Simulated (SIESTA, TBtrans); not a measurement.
# 17 atomic layers of GaAs(001), As-terminated, between Pt(100) leads (relaxed at zero bias, lead layers held): electron transport, part 3 of 3

Aim: how much does the transmission of 17 atomic layers of GaAs(001), As-terminated, between Pt(100) leads (relaxed at zero bias, lead layers held) hang on the level of theory, and what does each level cost? The current runs along the third cell vector; the first and last atoms are layers of the leads.

SIESTA 5.4.2 and TBtrans 5.4.2; PBE, numerical atomic orbitals (DZP), PseudoDojo norm-conserving files converted to PSML; other levels are named step by step (the session's first sound run).

So far, conductance (G₀): step 5 (T(E) at 0 V, case PBE, DZP, periodic) 0.00978. Also open channels of the lead: step 5 4.12.

### 6. Self-consistent junction, 0 V, case basis SZP

This step: PBE, numerical atomic orbitals (SZP), PseudoDojo norm-conserving files converted to PSML; periodic run of the junction (SIESTA 5.4.2).

Changed here: basis SZP. A smaller basis is cheaper as a rule and a larger one more complete; the conductance shows what that is worth. The electrode was run again at this level first.

The input, DEV.fdf:

```
SystemLabel DEV
NumberOfAtoms 43
NumberOfSpecies 3
%block ChemicalSpeciesLabel
  1 78 Pt
  2 33 As
  3 31 Ga
%endblock ChemicalSpeciesLabel
LatticeConstant 1.0 Ang
%block LatticeVectors
  3.970000 0.000000 0.000000
  0.000000 3.970000 0.000000
  0.000000 0.000000 50.758668
%endblock LatticeVectors
AtomicCoordinatesFormat Ang
%block AtomicCoordinatesAndAtomicSpecies
  0.000000 0.000000 0.992500 1
  1.985000 1.985000 0.992500 1
  1.985000 0.000000 2.977500 1
  0.000000 1.985000 2.977500 1
  0.000000 0.000000 4.962500 1
  1.985000 1.985000 4.962500 1
  1.985000 0.000000 6.947500 1
  0.000000 1.985000 6.947500 1
  -0.000000 0.000000 8.946152 1
  1.985000 1.985000 8.888387 1
  1.985000 0.000000 10.845916 1
  0.000000 1.985000 11.000712 1
  0.000000 -0.000000 12.546407 2
  1.985000 -0.000000 14.145478 3
  1.985000 1.985000 15.590583 2
  -0.000000 1.985000 17.066487 3
  0.000000 -0.000000 18.518709 2
  1.985000 -0.000000 19.987443 3
  1.985000 1.985000 21.449975 2
  0.000000 1.985000 22.919080 3
  -0.000000 -0.000000 24.385390 2
  1.985000 -0.000000 25.852610 3
  1.985000 1.985000 27.320802 2
  0.000000 1.985000 28.784324 3
  -0.000000 0.000000 30.252205 2
  1.985000 -0.000000 31.705313 3
  1.985000 1.985000 33.180938 2
  0.000000 1.985000 34.627798 3
  0.000000 0.000000 36.227705 2
  1.985000 -0.000000 37.774321 1
  -0.000000 1.985000 37.930160 1
  -0.000000 0.000000 39.833290 1
  1.985000 1.985000 39.889977 1
  1.985000 0.000000 41.849859 1
  -0.000000 1.985000 41.825785 1
  0.000000 0.000000 43.811168 1
  1.985000 1.985000 43.811168 1
  1.985000 0.000000 45.796168 1
  0.000000 1.985000 45.796168 1
  0.000000 0.000000 47.781168 1
  1.985000 1.985000 47.781168 1
  1.985000 0.000000 49.766168 1
  0.000000 1.985000 49.766168 1
%endblock AtomicCoordinatesAndAtomicSpecies
XC.Functional GGA
XC.Authors PBE
PAO.BasisSize SZP
PAO.EnergyShift 0.01 Ry
PAO.SplitNorm 0.15
Mesh.Cutoff 300 Ry
ElectronicTemperature 300 K
Spin non-polarized
MaxSCFIterations 200
SCF.MustConverge true
SCF.DM.Tolerance 0.0001
SCF.H.Tolerance 0.001 eV
SCF.Mixer.Method Pulay
SCF.Mixer.Weight 0.05
SCF.Mixer.History 10
WriteMullikenPop 1
%block kgrid.MonkhorstPack
  8 0 0 0.0
  0 8 0 0.0
  0 0 2 0.0
%endblock kgrid.MonkhorstPack
%block TS.Elecs
  Left
  Right
%endblock TS.Elecs
%block TS.Elec.Left
  HS ELEC.TSHS
  DM-init bulk
  chemical-potential Left
  semi-inf-direction -A3
  electrode-position 1
  bulk true
  Eta 0.0001 eV
  Out-of-core true
  tbt.Out-of-core false
%endblock TS.Elec.Left
%block TS.Elec.Right
  HS ELEC.TSHS
  DM-init bulk
  chemical-potential Right
  semi-inf-direction +A3
  electrode-position end -1
  bulk true
  Eta 0.0001 eV
  Out-of-core true
  tbt.Out-of-core false
%endblock TS.Elec.Right
%block TS.ChemPots
  Left
  Right
%endblock TS.ChemPots
%block TS.ChemPot.Left
  mu V/2
  contour.eq
    begin
      C-Left
      T-Left
    end
%endblock TS.ChemPot.Left
%block TS.Contour.C-Left
  part circle
  from -120.0 eV + V/2 to -10 kT + V/2
  points 40
  method g-legendre
%endblock TS.Contour.C-Left
%block TS.Contour.T-Left
  part tail
  from prev to inf
  points 10
  method g-fermi
%endblock TS.Contour.T-Left
%block TS.ChemPot.Right
  mu -V/2
  contour.eq
    begin
      C-Right
      T-Right
    end
%endblock TS.ChemPot.Right
%block TS.Contour.C-Right
  part circle
  from -120.0 eV - V/2 to -10 kT - V/2
  points 40
  method g-legendre
%endblock TS.Contour.C-Right
%block TS.Contour.T-Right
  part tail
  from prev to inf
  points 10
  method g-fermi
%endblock TS.Contour.T-Right
TS.Elecs.Neglect.Principal true
TS.Contours.Eq.Pole 2.5 eV
%block TS.Contours.nEq
  neq
%endblock TS.Contours.nEq
%block TS.Contour.nEq.neq
  part line
  from -|V|/2 - 5 kT to |V|/2 + 5 kT
  delta 0.02 eV
  method mid-rule
%endblock TS.Contour.nEq.neq
Diag.ParallelOverK true
SaveElectrostaticPotential true
DM.UseSaveDM true
SolutionMethod diagon
TS.HS.Save true
```

On the command line:

```
OMP_NUM_THREADS=1 mpirun -n 4 siesta DEV.fdf > szp.scf0.out
```

Log:

```text
[...]
initatomlists: Number of atoms, orbitals, and projectors:     43   576  1138
siesta: k-grid: Number of k-points = 77
Attempting to read DM from file... Failed...
InitMesh: MESH = 48 x 48 x 540 = 1244160
[...]
iscf     Eharris(eV)        E_KS(eV)     FreeEng(eV)     dDmax    Ef(eV) dHmax(eV)
[...]
scf:   32  -134965.404867  -134965.404867  -134965.524649  0.000011 -2.845022  0.002482
   scf:   33  -134965.404859  -134965.404863  -134965.524650  0.000033 -2.845042  0.002572
   scf:   34  -134965.404857  -134965.404860  -134965.524651  0.000032 -2.845000  0.001041
   scf:   35  -134965.404861  -134965.404861  -134965.524651  0.000027 -2.844932  0.000941
[...]
SCF Convergence by DM+H criterion
max |DM_out - DM_in|         :     0.0000269214
max |H_out - H_in|      (eV) :     0.0009413338
SCF cycle converged after 35 iterations
siesta:         Total = -134965.404861
siesta:         Fermi =      -2.844932
Job completed
```

Run time: 9.9 min. Hardware: 4 MPI ranks of Arm Neoverse V1, shared host; peak memory 1.6 GiB.

Numbers from this step:

```
free energy  : -134965.5247 eV
Fermi energy : -2.845 eV
orbitals     : 576
lead step    : -0.004937 eV
```

Counted from each run's Fermi level, the end layer's on-site energies lie 0.0049 eV from those of the bulk electrode, a small step on average. The largest force on an atom between the electrode layers is 0.37 eV/Å.

### 7. T(E) at 0 V, case basis SZP

This step: PBE, numerical atomic orbitals (SZP), PseudoDojo norm-conserving files converted to PSML; Hamiltonian of the periodic cell between leads' self-energies (TBtrans 5.4.2).

The input, TBT.fdf:

```
TS.Voltage 0 eV
TBT.HS DEV.TSHS
%block TBT.k
  14 0 0 0.0
  0 14 0 0.0
  0 0 1 0.0
%endblock TBT.k
%block TBT.Contour.line
  from -1.02 eV to 1.02 eV
  delta 0.04 eV
  method mid-rule
%endblock TBT.Contour.line
TBT.T.Bulk true
TBT.DOS.Gf true
TBT.T.Eig 0
TBT.Elecs.Eta 0.0001 eV
%include DEV.fdf
```

On the command line:

```
OMP_NUM_THREADS=1 mpirun -n 4 tbtrans TBT.fdf > szp.tbt0.out
```

Log:

```text
[set-up: chosen lines alone; mixer, timer, moment and ruler lines and repeats of a warning are left out throughout]
                           *  WELCOME TO TBtrans  *
reinit: Reading from file TBT.fdf
reinit: System Label: DEV
tbt: Number of transport k-points = 100
tbt: Electronic temperature (reference)             =  300.0000 K
tbt: No applied bias
tbt:           >> Electrodes <<
tbt: >> Left
tbt:   Chemical shift                               =    0.000000 eV
tbt:   Electronic temperature                       =  300.000000 K
[...]
tbt:   Electronic temperature                       =  300.000000 K
tbt:   Electrode self-energy imaginary Eta          =  0.1000E-03 eV
ts:              >> TBtrans contour <<
 Left principal cell is perfect!
 Right principal cell is perfect!
Region (27): [A]-device
  [ 9 -- 35 ]
  [ 1 -- 8 ]
  [ 9 -- 14 ]
  [ 36 -- 43 ]
  [ 29 -- 35 ]
Region (5): [TRI] device region
tbt: [memory] sum of electrode and sparse: 11.285 MB
tbt: Estimated file size of DEV.TBT.nc: 11.274 MB
[...]
Currents (ensure entire Fermi function window):
Left -> Right, V [V] / I [A]:  0.00000     V /  0.00000     A
Left -> Right, V [V] / P [W]:  0.00000     V /  0.00000     W
```

It took 2.9 min on 4 MPI ranks; peak memory 0.23 GiB.

Numbers from this step:

- transmission at the Fermi level: 0.01088
- open channels of the lead: 4.175
- conductance: 0.007650 G₀
- conductance per area: 3.76e12 S/m²

One spin. Table of transmission by energy, zero at the Fermi level:

```csv
energy (eV),transmission
-1.000,0.0657
-0.920,0.0434
-0.800,0.0181
-0.720,0.0353
-0.600,0.00790
-0.520,0.00634
-0.440,0.00532
-0.320,0.00482
-0.240,0.00695
-0.160,0.00507
-0.040,0.00526
0.000,0.0109
0.040,0.00623
0.160,0.0105
0.240,0.00992
0.320,0.0108
0.440,0.0157
0.520,0.0266
0.600,0.0450
0.720,0.0638
0.800,0.0759
0.920,0.113
1.000,0.177
```

The conductance is 0.00765 G0, 22 % under that of the case PBE, DZP, periodic. That is a thermal mean; T at the Fermi level itself gives 0.0109 G0, and T(E) is not smooth near it. Per area that is a resistance of 0.266 Ω µm².

### 8. Levels compared

This step: transmission of one junction over levels of basis, functional and code, with cost (SIESTA post-processed).

The levels are set side by side. They share one geometry, unless a row names other leads, so they differ by the settings that each row names.

Times from shared hosts. Ladder, by row:

```csv
level,program,"T at E_F, sum over listed spins",conductance (G0),r.m.s. of T(E) from the first row,"core-minutes, all zero-bias steps"
"PBE, DZP, periodic",TBtrans,0.01581,0.009782,0,136.7
basis SZP,TBtrans,0.01088,0.00765,0.009513,52.06
```

1e-10 stands for smaller values and for energies where a level's lead has no channel. Transmission against energy, zero at the Fermi level:

```csv
energy (eV),"PBE, DZP, periodic",basis SZP
-1.000,0.0748,0.0657
-0.960,0.0550,0.0498
-0.880,0.0260,0.0261
-0.840,0.0200,0.0194
-0.800,0.0182,0.0181
-0.720,0.0462,0.0353
-0.680,0.0193,0.0184
-0.640,0.0102,0.00967
-0.560,0.00735,0.00689
-0.520,0.00667,0.00634
-0.440,0.00578,0.00532
-0.400,0.00585,0.00538
-0.360,0.00552,0.00507
-0.280,0.00575,0.00537
-0.240,0.00749,0.00695
-0.200,0.00582,0.00525
-0.120,0.00599,0.00539
-0.080,0.00805,0.00697
-0.040,0.00589,0.00526
0.000,0.0158,0.0109
0.040,0.00737,0.00623
0.080,0.00910,0.00751
0.120,0.0104,0.00854
0.200,0.0122,0.00955
0.240,0.0126,0.00992
0.280,0.0136,0.0103
0.360,0.0145,0.0103
0.400,0.0186,0.0122
0.440,0.0244,0.0157
0.520,0.0390,0.0266
0.560,0.0500,0.0339
0.640,0.0647,0.0596
0.680,0.0681,0.0572
0.720,0.0718,0.0638
0.800,0.0832,0.0759
0.840,0.0944,0.0838
0.880,0.111,0.0974
0.960,0.173,0.141
1.000,0.207,0.177
```

### 9. Summary of results

| Quantity | Value |
| --- | --- |
| conductance, PBE, DZP, periodic | 0.00978 G₀ |
| conductance, basis SZP | 0.00765 G₀ |
| largest force component left on a free atom in the relaxation shown, at its settings | 0.0845 eV/Å |

In words: The conductance is 0.00978 G0 by PBE, DZP, periodic and spans 0.00765 (basis SZP) to 0.00978 G0 (PBE, DZP, periodic) over the 2 levels of the ladder counted here; side tests aren't counted. So the choice matters moderately. In the case PBE, DZP, periodic the junction passes 0.24 % of what the lead's channels allow. Among rungs that give a conductance the cost spans 52 to 137 core-minutes on shared hosts, where costs within about 30 % count as alike and the number of cycles enters too; no other level comes within 10 % of the conductance by PBE, DZP, periodic. In the case PBE, DZP, periodic T(E) doesn't run one way near the Fermi level; it lies from 0.0059 to 0.016 within 0.08 eV. The transverse mesh and the energy step were not refined, so the conductance is not shown to be converged. The barrier is strained to the lead's lattice, with one termination and registry; semilocal functionals give it too small a gap. Spin-orbit coupling is left out. Of the session's 8 records, 1 is not shown: repeated electrode runs and relaxations, cycles of the same form as earlier ones, some side tests of settings, or summaries that rest on unsound runs.

[Logs are printed without paths, hosts, clocks, repeated set-up lines and the standing remarks that a program may print on its own settings, such as how far it seeks lower states.]

[Hosts, paths, dates, database ids (printed as entryN), source tags and the programs' standing remarks are cut or masked in the printed files.]

[The hand estimate by Mott's formula is printed only where it lies within 25 % of the full integral.]
